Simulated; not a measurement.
# I(V) of Fe(110) / 3.5 Å vacuum / Fe(110), part 2 of 2

How does Fe(110) / 3.5 Å vacuum / Fe(110) conduct as the bias rises, and where does the voltage fall?

unnamed code; plane-wave DFT, PBE, PAW files, collinear spin; density and current solved under bias between two reservoirs (Landauer), atoms on ideal sites; PAW set soft_1.

So far. Step 2 (Parallel moments): The biased cycles converged, and the potential of a lead differs from one period to the next by at most 106 meV, more than the few hundredths of an eV wanted.

### 3. Antiparallel moments

The upper electrode's moments are turned round and all else is kept, so that majority electrons of one side must enter minority states of the other.

Contents of input.yaml:

```yaml
crystal:
  lattice:
    - [1.43325, -2.0269215883, 0.0]
    - [1.43325, 2.0269215883, 0.0]
    - [0.0, 0.0, 62.092274942]
  atoms:
    - { symbol: Fe, position: [0.0, 0.0, 0.112735441], spin: 3.0 }
    - { symbol: Fe, position: [0.5, 0.5, 0.1453791409], spin: 3.0 }
    - { symbol: Fe, position: [0.0, 0.0, 0.1780228408], spin: 3.0 }
    - { symbol: Fe, position: [0.5, 0.5, 0.2106665407], spin: 3.0 }
    - { symbol: Fe, position: [0.0, 0.0, 0.2433102406], spin: 3.0 }
    - { symbol: Fe, position: [0.5, 0.5, 0.2759539404], spin: 3.0 }
    - { symbol: Fe, position: [0.0, 0.0, 0.3085976403], spin: 3.0 }
    - { symbol: Fe, position: [0.5, 0.5, 0.3412413402], spin: 3.0 }
    - { symbol: Fe, position: [0.0, 0.0, 0.3738850401], spin: 3.0 }
    - { symbol: Fe, position: [0.5, 0.5, 0.40652874], spin: 3.0 }
    - { symbol: Fe, position: [0.0, 0.0, 0.4391724399], spin: 3.0 }
    - { symbol: Fe, position: [0.5, 0.5, 0.4718161397], spin: 3.0 }
    - { symbol: Fe, position: [0.5, 0.5, 0.5281838603], spin: -3.0 }
    - { symbol: Fe, position: [0.0, 0.0, 0.5608275601], spin: -3.0 }
    - { symbol: Fe, position: [0.5, 0.5, 0.59347126], spin: -3.0 }
    - { symbol: Fe, position: [0.0, 0.0, 0.6261149599], spin: -3.0 }
    - { symbol: Fe, position: [0.5, 0.5, 0.6587586598], spin: -3.0 }
    - { symbol: Fe, position: [0.0, 0.0, 0.6914023597], spin: -3.0 }
    - { symbol: Fe, position: [0.5, 0.5, 0.7240460596], spin: -3.0 }
    - { symbol: Fe, position: [0.0, 0.0, 0.7566897594], spin: -3.0 }
    - { symbol: Fe, position: [0.5, 0.5, 0.7893334593], spin: -3.0 }
    - { symbol: Fe, position: [0.0, 0.0, 0.8219771592], spin: -3.0 }
    - { symbol: Fe, position: [0.5, 0.5, 0.8546208591], spin: -3.0 }
    - { symbol: Fe, position: [0.0, 0.0, 0.887264559], spin: -3.0 }
magnetization:
  spin_polarized: true
kpoints:
  mp_grid: { grid: [8, 8, 1] }
hamiltonian:
  xc: pbe
  pseudopotentials: { kind: paw, paw: { folder: soft_1 } }
scf:
  occupations: { method: fermi_dirac, width: 0.1 }
  max_iter: 80
output:
  current_voltage:
    leads: [[5, 7], [17, 19]]
    bias: [0.2, 0.5, 1.0]
    kmesh: [22, 22]
    de: 0.036
    electrode_ends: [11, 12]
  write_potential: true
  write_density: true
  volumetric_format: npy
```

On the command line:

```
$ dft run input.yaml --threads 4 --pin off --max-ram 15360MiB --backend cpu --events-out ev --progress --plain --runs-dir out
```

Numbers of over 12 decimals in the logs are rounded to 6 here.

The program printed:

```text
Engine: dft, aarch64-unknown-linux-gnu
Pseudopotentials: kind: paw
Pseudopotential: Fe, paw, valence charge 16, recommended cutoff 420 eV (normal), soft_1/Fe.paw
Functional definition: PBE
  parameter kappa = 0.804
  parameter beta = 0.066725
  exchange = pbe_x(kappa = kappa, mu = beta*pi^2/3)
  correlation = pbe_c(beta = beta)
Crystal: 24 atoms, lattice volume = 360.767 Å³
Basis set: ecut = 420 eV, 7029 PW (Γ)
Bands: 274, of which v1, the nominal top of the filled ones, is band 192 counted from 1 (191 counted from 0)
Symmetry: 4 space group operations
Space group: Cmm2 (ITA 35), of the structure as read, at distance tolerance 7.1e-5 Å
Magnetic group: BNS 65.484 (UNI 582), of the structure as read, at distance tolerance 7.1e-5 Å
k-points: 21 of 64
Non-local potential: Fe, projectors of the file, l = 0: 3, l = 1: 2, l = 2: 3, l = 3: 1
PAW form: soft (Blöchl's): semilocal exchange-correlation on the pseudo side does not see the compensation charge
PAW one-centre angular grid: Fe, 590 points (default); XC on 64 Gauss nodes
Initial density: superposition of atomic densities (neutral atoms: chi_scale 0, normalization atom)
Starting moments: Σ|m| = 72 μB on 24 of 24 sites
Starting magnetic order: antiferromagnet; an inversion exchanges its spin sublattices: spin-degenerate at every k-point
Initial wavefunctions: pseudopotential atomic-orbital guess
Functional: x = pbe(κ = 0.804, μ = 0.219515), c = pbe(β = 0.066725)
SCF iter   1: F=—  HF=-107527.143019 eV  |F-HF|=—  |Δ(HF+E_count)|=         —  Δρ=6.58e-2 (↑6.58e-2 ↓6.58e-2)  dr2=7.09e1  dr2_m=7.31e0  M=-0.000 μB ∫|m|=57.332 μB  β_m=0.30  ethr=3.10e-3  ⟨swp⟩=6.4  Hψ=46470  notcnv=0  defer=1116
Mixer restart at iter 1: flushing history
preconditioner: auto → LDOS  [metal: Δε(μ)=0.003 eV  Ē_g=7.851 eV  σ=0.100 eV  W_gap=0.01  n_scr=106 (ndim 8)  ℏωp=27.1 eV  f_vac=0.180  D(μ)=29.24/eV (n_scr^D=376)]
spin=Collinear: LDOS preconditioning applied to the charge; magnetization (m = ρ↑ − ρ↓) channel mixes plain (no charge-response kernel on spin).
SCF iter   2: F=—  HF=-107515.259418 eV  |F-HF|=—  |Δ(HF+E_count)|=    1.19e1  Δρ=1.91e-2 (↑1.91e-2 ↓1.91e-2)  dr2=9.16e0  dr2_m=8.87e-1  M=0.000 μB ∫|m|=61.129 μB  β_m=0.31  ethr=3.10e-3  ⟨swp⟩=3.1  Hψ=20101  notcnv=0  defer=1573
SCF iter   3: F=—  HF=-107521.432370 eV  |F-HF|=—  |Δ(HF+E_count)|=    6.17e0  Δρ=1.39e-2 (↑1.39e-2 ↓1.39e-2)  dr2=6.02e-1  dr2_m=5.58e-1  M=-0.001 μB ∫|m|=59.967 μB  β_m=0.42  ethr=2.39e-3  ⟨swp⟩=2.6  Hψ=14964  notcnv=0  defer=1558
SCF iter   4: F=—  HF=-107526.489301 eV  |F-HF|=—  |Δ(HF+E_count)|=    5.06e0  Δρ=8.11e-3 (↑8.11e-3 ↓8.11e-3)  dr2=5.75e-1  dr2_m=1.87e-1  M=0.000 μB ∫|m|=59.346 μB  β_m=0.71  ethr=1.57e-4  ⟨swp⟩=3.5  Hψ=24852  notcnv=0  defer=1554
[...]
bias +1 V, iteration 16: dr2 9.09e-6 eV, mean Fermi level 12.8879 eV
bias +1 V, iteration 17: dr2 1.16e-6 eV, mean Fermi level 12.8879 eV
bias +1 V, iteration 18: dr2 8.11e-7 eV, mean Fermi level 12.8879 eV
bias +1 V, iteration 19: dr2 3.97e-8 eV, mean Fermi level 12.8879 eV
transmission: 825 of 8246 steps passed
transmission: 1655 of 8246 steps passed
[...]
transmission: 4948 of 8246 steps passed
WARN: the run was ended behind the SCF: a stop after 5673 completed steps of the transmission. The result of record stands; what else was asked for is given out only as far as it was finished by then, or is formed of that. The run will not end as completed
SCF converged after 17 iterations
Magnetization: -0.0000 μB (192.0000 up, 192.0000 down)
Absolute magnetization: 59.1419 μB (∫|ρ↑−ρ↓|, with the PAW one-centre terms)
Spin contamination: 27.7584 ħ² per cell (⟨S²⟩ above its minimum at these occupations)
Per-site moments (μB) at R_I (Å): [(2.650105, 1.024016), (2.416195, 1.024016), (2.316522, 1.024016), (2.295695, 1.024016), (2.297138, 1.024015), (2.305397, 1.024015), (2.302138, 1.024016), (2.296635, 1.024016), (2.298125, 1.024016), (2.323359, 1.024016), (2.404974, 1.024015), (2.683177, 1.024015), (-2.683177, 1.024015), (-2.404974, 1.024015), (-2.323359, 1.024016), (-2.298125, 1.024016), (-2.296635, 1.024016), (-2.302139, 1.024016), (-2.305397, 1.024015), (-2.297138, 1.024015), (-2.295696, 1.024016), (-2.316522, 1.024016), (-2.416195, 1.024016), (-2.650105, 1.024016)]
Free energy (F): -107528.563433 eV
Harris-Foulkes:  -107528.563433 eV  (|F-HF|=6.59e-8)
Internal energy: -107527.675703 eV  (E = F + TS)
E sigma→0 (E₀):  -107528.119568 eV
Entropy (-TS):   -0.887730 eV (-36.989 meV/atom)
Fermi energy:    12.868557 eV
--- Per-component energies (eV) ---
  E_band       = -7221.365233
  E_kinetic    = 7903.929880
  E_local      = -845251.308961  (includes V_loc(G=0)·N_el)
  E_nonlocal   = 6961.463547
  E_hartree    = 417186.076517
  E_xc         = -2642.058687
  E_vxc        = -3392.861106  (∫ρ·V_xc dr)
  E_paw        = -33172.937750  (= ΣΔE_a)
  E_vpaw       = -7814.962054  (= ΣTr[D̂ρ^β])
  E_aug_tail   = -0.025579  (compensation charges beyond the density's cutoff)
  E_ewald      = 341487.185331
  E_smearing   = -0.887730  (= −TS)
  E_closure    = 0.000000  (closes the sum)
  Σ components = -107528.563433   (vs F -107528.563433, Δ=0.00e0)
--- Band table (eV; the first three rows and the last of 42) ---
  k-point 0 ↑: bands = [... 188 lower, 12.4829, 12.5058, 12.5148, 12.5486, 12.5654, 12.5925, 12.6018, 12.6334, ... 78 higher]
  k-point 1 ↑: bands = [... 188 lower, 12.3228, 12.3838, 12.4029, 12.4041, 12.4497, 12.4666, 12.4863, 12.5016, ... 78 higher]
  k-point 2 ↑: bands = [... 188 lower, 12.1695, 12.1815, 12.1977, 12.2153, 12.2579, 12.2748, 12.2814, 12.3014, ... 78 higher]
  k-point 20 ↓: bands = [... 188 lower, 13.7142, 13.7261, 13.8476, 13.9238, 13.9660, 14.0946, 14.1471, 14.1686, ... 78 higher]
Error: SIGTERM received: cancelled by the caller after 5673 completed steps of the transmission, in an analysis behind the self-consistent cycle: that cycle's result was reported, and what else the deck asks for behind it is given out only as far as it was finished by then, or is formed of that: a resume of the run directory makes the rest
```

Run time: 52 min. Hardware: 4 threads of Arm Neoverse V2, shared host; peak memory 5.3 GiB.

The run was cut off at the time limit after its SCF loop had closed; no result of it is taken.

The program's message: “Error: SIGTERM received: cancelled by the caller after 5673 completed steps of the transmission, in an analysis behind the self-consistent cycle: that cycle's result was reported, and what else the de …”

### 4. What came out

```yaml
conductance_at_0_v: 3.3e14 S/m²
current_density_at_0p2_v: 6.33e13 A/m²
current_density_at_0p5_v: 1.49e14 A/m²
current_density_at_1_v: 2.82e14 A/m²
voltage_drop_at_1_v: 0.861 V
```

**Reading.** The junction passes 2.8e14 A/m² at 1 V and has a conductance of 3.3e14 S/m² at 0 V. With 0.25 G0 per surface cell the junction lies between tunnelling and contact. 86.1 % of the bias falls between the cuts in the two leads at 1 V, the rest at the reservoirs. I/V changes by a factor of 0.89 from 0.2 to 1 V: the curve is close to linear between these voltages. The leads' potential fails to repeat by up to 106 meV, more than the few hundredths of an eV wanted. On every other k-point the current differs by up to 3.9 % (at 0.2 V), a sign, though no proof, that the mesh serves. One magnetic start was tried for each arrangement, and the two spins conduct in parallel without mixing.

[Logs are printed without paths, hosts, clocks, repeated set-up lines and the standing remarks that a program may print on its own settings, such as how far it seeks lower states.]

[Hosts, paths, dates, database ids (printed as entryN), source tags and the programs' standing remarks are cut or masked in the printed files.]
